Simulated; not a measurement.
# A thicker film of LiF (001) from five thinner ones

In a field along its normal an insulating film takes a dipole p. Written as a length, p/(ε₀AE), it should grow by 1 − 1/ε for each ångström added.

Set-up. Plane waves with PAW datasets (the program's set soft_2), PBEsol; rocksalt films relaxed at a bulk in-plane lattice constant near the measured one, then held in weak fields of both signs with a dipole correction (A is the cell's area, E the outer field).

| run | distance between the outer atoms (Å) | p/(ε₀AE) (Å) |
| --- | --- | --- |
| 3 units | 4.027 | 3.461 |
| 4 units | 6.025 | 4.496 |
| 5 units | 8.020 | 5.533 |
| 6 units | 10.016 | 6.570 |
| 8 units | 14.007 | 8.645 |
| 10 units | 18.000 | ? |

Q: Estimate the withheld value from the rows shown.

A least-squares line through the 5 rows shown has slope 0.5195 and intercept 1.3673; no row lies more than 0.002 Å off it. That slope means ε = 1/(1 − 0.5195) = 2.08. At 18.000 it gives 0.5195 × 18.000 + 1.3673 = 10.718 Å, beyond the rows fitted. Rounding and scatter of the rows alone allow about ±0.003 Å there.

The run itself gives 10.720 Å: a miss of +0.002 Å, or 0.0 % of the value. The length is met to within 1 %, though ε is more sensitive than the length: the two thickest films give ε = 2.08.

Caveats: This is the electronic response alone. A unit is one step of the cut along the normal (a plane, a pair of planes or a cell), and the layers relax along it, away from their bulk spacing where the functional's lattice constant differs from the one held.

Measured cost of this study's runs, whether or not they are used above (PBEsol, LiF, k-mesh 10×10×1, cutoff 420 eV), all on 4 threads of Arm Neoverse N1, shared host:

| run | atoms | runs | wall time |
| --- | --- | --- | --- |
| relaxation of atoms | 6 | 3 | 13 to 15 s each |
| SCF | 6 | 3 | 4.8 to 5.5 s each |
| relaxation of atoms | 8 | 1 | 21 s |
| SCF | 8 | 3 | 7.1 to 7.6 s each |
| relaxation of atoms | 10 | 3 | 20 to 25 s each |
| SCF | 10 | 3 | 8.4 to 9.4 s each |
| relaxation of atoms | 12 | 1 | 33 s |
| SCF | 12 | 3 | 11 to 13 s each |
| relaxation of atoms | 16 | 3 | 45 to 56 s each |
| SCF | 16 | 3 | 19 to 21 s each |
| relaxation of atoms | 20 | 1 | 88 s |
| SCF and DOS | 20 | 1 | 31 s |
| SCF | 20 | 2 | 34 s each |
